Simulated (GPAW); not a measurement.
# A Mo chain with one bond drawn out by 0.6 Å: converging a transmission, part 3 of 4

Aim: the cheapest settings that leave the conductance of a Mo chain with one bond drawn out by 0.6 Å unchanged.

GPAW 26.7.0; GPAW LCAO, PAW setups; Landauer transmission from Green's functions with principal layers (ASE), zero bias.

So far, transmission at the Fermi level (one spin): 3.27 in steps 2, 12, 13, 14 and 15.

### Step 17. Width of the vacuum box

The images of the wire across the vacuum must not overlap or polarise each other.

This step: GPAW LCAO, PAW setups; Landauer transmission from Green's functions with principal layers (ASE), zero bias (GPAW 26.7.0).

The cell differs from the one that the last finished run ended in (a 9.000 → 5.000 Å, b 9.000 → 5.000 Å).

Contents of run.py:

```python
import json
import numpy as np
from ase import Atoms
from ase.transport.calculators import TransportCalculator
from gpaw import GPAW, FermiDirac
from gpaw.lcao.tools import get_lcao_hamiltonian
from scipy.linalg import eigh

# The junction with lead layers at both ends, along the third cell vector
device = Atoms(
    ['Mo', 'Mo', 'Mo', 'Mo', 'Mo', 'Mo', 'Mo', 'Mo', 'Mo', 'Mo', 'Mo', 'Mo', 'Mo', 'Mo'],
    positions=[
        [2.50000, 2.50000, 1.12500],
        [2.50000, 2.50000, 3.37500],
        [2.50000, 2.50000, 5.62500],
        [2.50000, 2.50000, 7.87500],
        [2.50000, 2.50000, 10.12500],
        [2.50000, 2.50000, 12.37500],
        [2.50000, 2.50000, 14.62500],
        [2.50000, 2.50000, 17.47500],
        [2.50000, 2.50000, 19.72500],
        [2.50000, 2.50000, 21.97500],
        [2.50000, 2.50000, 24.22500],
        [2.50000, 2.50000, 26.47500],
        [2.50000, 2.50000, 28.72500],
        [2.50000, 2.50000, 30.97500]],
    cell=[[5.0, 0.0, 0.0], [0.0, 5.0, 0.0], [0.0, 0.0, 32.1]],
    pbc=True)

# One principal layer of the lead: the first 5 atoms of the device
lead = Atoms(
    ['Mo', 'Mo', 'Mo', 'Mo', 'Mo'],
    positions=[
        [2.50000, 2.50000, 1.12500],
        [2.50000, 2.50000, 3.37500],
        [2.50000, 2.50000, 5.62500],
        [2.50000, 2.50000, 7.87500],
        [2.50000, 2.50000, 10.12500]],
    cell=[[5.0, 0.0, 0.0], [0.0, 5.0, 0.0], [0.0, 0.0, 11.25]],
    pbc=True)

settings = dict(mode='lcao', basis='dzp', xc='LDA', h=0.2,
                occupations=FermiDirac(0.1), maxiter=250,
                mixer=dict(beta=0.1, nmaxold=8, weight=100.0),
                convergence=dict(density=0.0001))
energies = np.arange(-2, 2 + 1e-9, 0.05)
eta = 0.0001
n1, n2 = 1, 1
# k and -k transmit alike, so half of the mesh across the current serves
mesh = [(i, j) for i in range(n1) for j in range(n2) if (i, j) <= (-i % n1, -j % n2)]
weights = np.array([1 if (i, j) == (-i % n1, -j % n2) else 2 for i, j in mesh]) / (n1 * n2)

# [... helper functions left out ...]
fermi_lead = ground_state(lead, (1, 1, 10), 'lead.txt')
fermi_device = ground_state(device, (1, 1, 3), 'device.txt')
# [... loop over the mesh left out, but for ...]
        # Shift the lead onto the potential of the device's first layer
        shift = ((H[:, 0, 0] - H0[:, 0, 0]) / S0[0, 0]).real.mean()
# [...]
kT = 8.617333e-5 * 300
bias = [0.1, 0.2, 0.5, 1.0, 1.5, 2.0]
# [... integrals and printing left out ...]
```

Run with:

```sh
OMP_NUM_THREADS=1 OPENBLAS_NUM_THREADS=2 python run.py
```

Log:

```text
basis functions: device 406, principal layer 145
Fermi level: lead 0.0155 eV, device -0.0662 eV; lead shifted by 0.0170 eV
largest coupling past the next layer 2.76e-05 eV, largest misfit of the first layer 0.077 eV
  E-E_F (eV)   T (one spin)  [channel counts left out]
    -2.000    1.4747e+00
    -1.950    1.5385e+00
    -1.900    1.5883e+00
    -1.850    1.6401e+00
    -1.800    1.6895e+00
    -1.750    1.7342e+00
    -1.700    1.7735e+00
    -1.650    1.8077e+00
    -1.600    1.8376e+00
    -1.550    1.8648e+00
    -1.500    1.8881e+00
    -1.450    1.9108e+00
    -1.400    1.9320e+00
    -1.350    1.9521e+00
    -1.300    1.9712e+00
    -1.250    1.9891e+00
[...]
1.650    2.4792e+00
     1.700    2.4821e+00
     1.750    2.4846e+00
     1.800    2.4864e+00
     1.850    2.4534e+00
     1.900    2.4903e+00
     1.950    2.4898e+00
     2.000    2.4886e+00
conductance at 300 K: 3.2561 G0 a cell; thermopower -0.4453 uV/K
current from the zero-bias T(E) at 0.1 V: 25.223 uA
current from the zero-bias T(E) at 0.2 V: 50.408 uA
current from the zero-bias T(E) at 0.5 V: 125.2 uA
current from the zero-bias T(E) at 1.0 V: 244.44 uA
current from the zero-bias T(E) at 1.5 V: 351.98 uA
current from the zero-bias T(E) at 2.0 V: 450.13 uA
```

Wall time 6 min (2 threads of Intel Xeon 6975P-C (Granite Rapids), shared host); peak memory 1 GiB.

This step gave:

- conductance: 3.256 G₀
- largest coupling past the next principal layer: 2.76e-5 eV
- largest misfit of the first principal layer: 0.07697 eV
- shift that aligns the lead: 0.01702 eV
- transmission at the Fermi level (one spin): 3.258

One spin. Transmission, zone mean against energy, zero at the Fermi level:

```tsv
energy (eV)	transmission, zone mean
-2.00	1.47
-1.85	1.64
-1.70	1.77
-1.60	1.84
-1.45	1.91
-1.30	1.97
-1.15	2.02
-1.05	2.05
-0.90	2.17
-0.75	2.37
-0.60	2.53
-0.50	2.74
-0.35	2.97
-0.20	3.15
-0.05	3.25
0.00	3.26
0.05	3.26
0.20	3.28
0.35	3.25
0.50	3.14
0.60	3.05
0.75	2.92
0.90	2.84
1.05	2.76
1.15	2.67
1.30	2.54
1.45	2.47
1.60	2.48
1.70	2.48
1.85	2.45
2.00	2.49
```

Not self-consistent under bias; the bias window is split evenly. Current through one cell, from the zero-bias transmission against bias:

```tsv
bias (V)	current through one cell, from the zero-bias transmission (μA)
0.100	25.2
0.200	50.4
0.500	125
1.000	244
1.500	352
2.000	450
```

The conductance, 3.26 G₀, lies 0.3 % below that of the base run.

### Step 18. Width of the vacuum box, box 6 × 6 Å

The cell differs from the one that the last finished run ended in (a 5.000 → 6.000 Å, b 5.000 → 6.000 Å).

Changes to run.py since step 17:

```diff
@@ -12,17 +12,17 @@
     positions=[
-        [2.50000, 2.50000, 1.12500],
-        [2.50000, 2.50000, 3.37500],
-        [2.50000, 2.50000, 5.62500],
-        [2.50000, 2.50000, 7.87500],
-        [2.50000, 2.50000, 10.12500],
-        [2.50000, 2.50000, 12.37500],
-        [2.50000, 2.50000, 14.62500],
-        [2.50000, 2.50000, 17.47500],
-        [2.50000, 2.50000, 19.72500],
-        [2.50000, 2.50000, 21.97500],
-        [2.50000, 2.50000, 24.22500],
-        [2.50000, 2.50000, 26.47500],
-        [2.50000, 2.50000, 28.72500],
-        [2.50000, 2.50000, 30.97500]],
-    cell=[[5.0, 0.0, 0.0], [0.0, 5.0, 0.0], [0.0, 0.0, 32.1]],
+        [3.00000, 3.00000, 1.12500],
+        [3.00000, 3.00000, 3.37500],
+        [3.00000, 3.00000, 5.62500],
+        [3.00000, 3.00000, 7.87500],
+        [3.00000, 3.00000, 10.12500],
+        [3.00000, 3.00000, 12.37500],
+        [3.00000, 3.00000, 14.62500],
+        [3.00000, 3.00000, 17.47500],
+        [3.00000, 3.00000, 19.72500],
+        [3.00000, 3.00000, 21.97500],
+        [3.00000, 3.00000, 24.22500],
+        [3.00000, 3.00000, 26.47500],
+        [3.00000, 3.00000, 28.72500],
+        [3.00000, 3.00000, 30.97500]],
+    cell=[[6.0, 0.0, 0.0], [0.0, 6.0, 0.0], [0.0, 0.0, 32.1]],
     pbc=True)
@@ -33,8 +33,8 @@
     positions=[
-        [2.50000, 2.50000, 1.12500],
-        [2.50000, 2.50000, 3.37500],
-        [2.50000, 2.50000, 5.62500],
-        [2.50000, 2.50000, 7.87500],
-        [2.50000, 2.50000, 10.12500]],
-    cell=[[5.0, 0.0, 0.0], [0.0, 5.0, 0.0], [0.0, 0.0, 11.25]],
+        [3.00000, 3.00000, 1.12500],
+        [3.00000, 3.00000, 3.37500],
+        [3.00000, 3.00000, 5.62500],
+        [3.00000, 3.00000, 7.87500],
+        [3.00000, 3.00000, 10.12500]],
+    cell=[[6.0, 0.0, 0.0], [0.0, 6.0, 0.0], [0.0, 0.0, 11.25]],
     pbc=True)
```

Log:

```text
basis functions: device 406, principal layer 145
Fermi level: lead -1.2563 eV, device -1.3106 eV; lead shifted by 0.0118 eV
largest coupling past the next layer 2.75e-05 eV, largest misfit of the first layer 0.076 eV
  E-E_F (eV)   T (one spin)  [channel counts left out]
    -2.000    1.2671e+00
    -1.950    1.2971e+00
    -1.900    1.3288e+00
    -1.850    1.3631e+00
    -1.800    1.4023e+00
    -1.750    1.4525e+00
    -1.700    1.5451e+00
    -1.650    1.5449e+00
    -1.600    1.5846e+00
    -1.550    1.6442e+00
    -1.500    1.7267e+00
    -1.450    1.8056e+00
    -1.400    1.8656e+00
    -1.350    1.9091e+00
    -1.300    1.9426e+00
    -1.250    1.9714e+00
[...]
1.650    2.6154e+00
     1.700    2.6199e+00
     1.750    2.6237e+00
     1.800    2.6270e+00
     1.850    2.6297e+00
     1.900    2.6321e+00
     1.950    2.6344e+00
     2.000    2.6363e+00
conductance at 300 K: 3.2956 G0 a cell; thermopower -0.1044 uV/K
current from the zero-bias T(E) at 0.1 V: 25.526 uA
current from the zero-bias T(E) at 0.2 V: 51.004 uA
current from the zero-bias T(E) at 0.5 V: 126.67 uA
current from the zero-bias T(E) at 1.0 V: 246.73 uA
current from the zero-bias T(E) at 1.5 V: 354.75 uA
current from the zero-bias T(E) at 2.0 V: 452.89 uA
```

Wall time 4.1 min (2 threads); peak memory 1.1 GiB.

Numbers from this step:

| Property | Result |
| --- | --- |
| conductance | 3.296 G₀ |
| largest coupling past the next principal layer | 2.75e-5 eV |
| largest misfit of the first principal layer | 0.07610 eV |
| shift that aligns the lead | 0.01182 eV |
| transmission at the Fermi level (one spin) | 3.299 |

One spin. Transmission, zone mean against energy, zero at the Fermi level:

energy (eV), transmission, zone mean and a bar from the least value:
```
   -2.000       1.27 
   -1.800       1.40 ##
   -1.600       1.58 #####
   -1.400       1.87 #########
   -1.200       2.00 ###########
   -1.000       2.10 ############
   -0.800       2.19 ##############
   -0.600       2.63 ####################
   -0.400       2.97 #########################
   -0.200       3.23 #############################
    0.000       3.30 ##############################
    0.200       3.27 ##############################
    0.400       3.19 ############################
    0.600       3.04 ##########################
    0.800       2.92 ########################
    1.000       2.85 #######################
    1.200       2.72 ######################
    1.400       2.58 ###################
    1.600       2.61 ####################
    1.800       2.63 ####################
    2.000       2.64 ####################
```

Not self-consistent under bias; the bias window is split evenly. Table of current through one cell, from the zero-bias transmission by bias:

```tsv
bias (V)	current through one cell, from the zero-bias transmission (μA)
0.100	25.5
0.200	51.0
0.500	127
1.000	247
1.500	355
2.000	453
```

The conductance, 3.30 G₀, lies 0.9 % above that of the base run.

### Step 19. Varying the width of the vacuum box, box 7.5 × 7.5 Å

The cell differs from the one that the last finished run ended in (a 6.000 → 7.500 Å, b 6.000 → 7.500 Å).

Changes to run.py since step 18:

```diff
@@ -12,17 +12,17 @@
     positions=[
-        [3.00000, 3.00000, 1.12500],
-        [3.00000, 3.00000, 3.37500],
-        [3.00000, 3.00000, 5.62500],
-        [3.00000, 3.00000, 7.87500],
-        [3.00000, 3.00000, 10.12500],
-        [3.00000, 3.00000, 12.37500],
-        [3.00000, 3.00000, 14.62500],
-        [3.00000, 3.00000, 17.47500],
-        [3.00000, 3.00000, 19.72500],
-        [3.00000, 3.00000, 21.97500],
-        [3.00000, 3.00000, 24.22500],
-        [3.00000, 3.00000, 26.47500],
-        [3.00000, 3.00000, 28.72500],
-        [3.00000, 3.00000, 30.97500]],
-    cell=[[6.0, 0.0, 0.0], [0.0, 6.0, 0.0], [0.0, 0.0, 32.1]],
+        [3.75000, 3.75000, 1.12500],
+        [3.75000, 3.75000, 3.37500],
+        [3.75000, 3.75000, 5.62500],
+        [3.75000, 3.75000, 7.87500],
+        [3.75000, 3.75000, 10.12500],
+        [3.75000, 3.75000, 12.37500],
+        [3.75000, 3.75000, 14.62500],
+        [3.75000, 3.75000, 17.47500],
+        [3.75000, 3.75000, 19.72500],
+        [3.75000, 3.75000, 21.97500],
+        [3.75000, 3.75000, 24.22500],
+        [3.75000, 3.75000, 26.47500],
+        [3.75000, 3.75000, 28.72500],
+        [3.75000, 3.75000, 30.97500]],
+    cell=[[7.5, 0.0, 0.0], [0.0, 7.5, 0.0], [0.0, 0.0, 32.1]],
     pbc=True)
@@ -33,8 +33,8 @@
     positions=[
-        [3.00000, 3.00000, 1.12500],
-        [3.00000, 3.00000, 3.37500],
-        [3.00000, 3.00000, 5.62500],
-        [3.00000, 3.00000, 7.87500],
-        [3.00000, 3.00000, 10.12500]],
-    cell=[[6.0, 0.0, 0.0], [0.0, 6.0, 0.0], [0.0, 0.0, 11.25]],
+        [3.75000, 3.75000, 1.12500],
+        [3.75000, 3.75000, 3.37500],
+        [3.75000, 3.75000, 5.62500],
+        [3.75000, 3.75000, 7.87500],
+        [3.75000, 3.75000, 10.12500]],
+    cell=[[7.5, 0.0, 0.0], [0.0, 7.5, 0.0], [0.0, 0.0, 11.25]],
     pbc=True)
```

Log:

```text
basis functions: device 406, principal layer 145
Fermi level: lead -2.3483 eV, device -2.3716 eV; lead shifted by 0.0106 eV
largest coupling past the next layer 2.75e-05 eV, largest misfit of the first layer 0.068 eV
  E-E_F (eV)   T (one spin)  [channel counts left out]
    -2.000    1.2632e+00
    -1.950    1.2894e+00
    -1.900    1.3159e+00
[...]
1.950    2.6796e+00
     2.000    2.6755e+00
conductance at 300 K: 3.2743 G0 a cell; thermopower -0.04704 uV/K
current from the zero-bias T(E) at 0.1 V: 25.36 uA
current from the zero-bias T(E) at 0.2 V: 50.662 uA
current from the zero-bias T(E) at 0.5 V: 125.74 uA
current from the zero-bias T(E) at 1.0 V: 245.26 uA
current from the zero-bias T(E) at 1.5 V: 353.83 uA
current from the zero-bias T(E) at 2.0 V: 452.24 uA
```

It took 2.9 min on 2 threads; peak memory 1.2 GiB.

One spin. The transmission, zone mean by energy, zero at the Fermi level:

energy (eV), transmission, zone mean and a bar from the least value:
```
    -2.00       1.26 
    -1.90       1.32 #
    -1.80       1.37 ##
    -1.70       1.43 ###
    -1.55       1.59 #####
    -1.45       1.63 #####
    -1.35       1.76 #######
    -1.25       1.90 ##########
    -1.15       1.98 ###########
    -1.05       2.05 ############
    -0.90       2.14 #############
    -0.80       2.19 ##############
    -0.70       2.44 #################
    -0.60       2.66 #####################
    -0.50       2.81 #######################
    -0.40       2.99 ##########################
    -0.25       3.18 ############################
    -0.15       3.24 #############################
    -0.05       3.27 ##############################
     0.00       3.28 ##############################
     0.05       3.28 ##############################
     0.15       3.25 ##############################
     0.25       3.21 #############################
     0.40       3.15 ############################
     0.50       3.09 ###########################
     0.60       3.03 ##########################
     0.70       2.97 #########################
     0.80       2.93 #########################
     0.90       2.91 #########################
     1.05       2.84 ########################
     1.15       2.79 #######################
     1.25       2.74 ######################
     1.35       2.63 ####################
     1.45       2.64 ####################
     1.55       2.65 #####################
     1.70       2.66 #####################
     1.80       2.67 #####################
     1.90       2.68 #####################
     2.00       2.68 #####################
```

The conductance, 3.27 G₀, lies 0.3 % above that of the base run.

[end of part 3 of 4]

[Logs are printed without paths, hosts, clocks, repeated set-up lines and the standing remarks that a program may print on its own settings, such as how far it seeks lower states.]

[Hosts, paths, dates, database ids (printed as entryN), source tags and the programs' standing remarks are cut or masked in the printed files.]
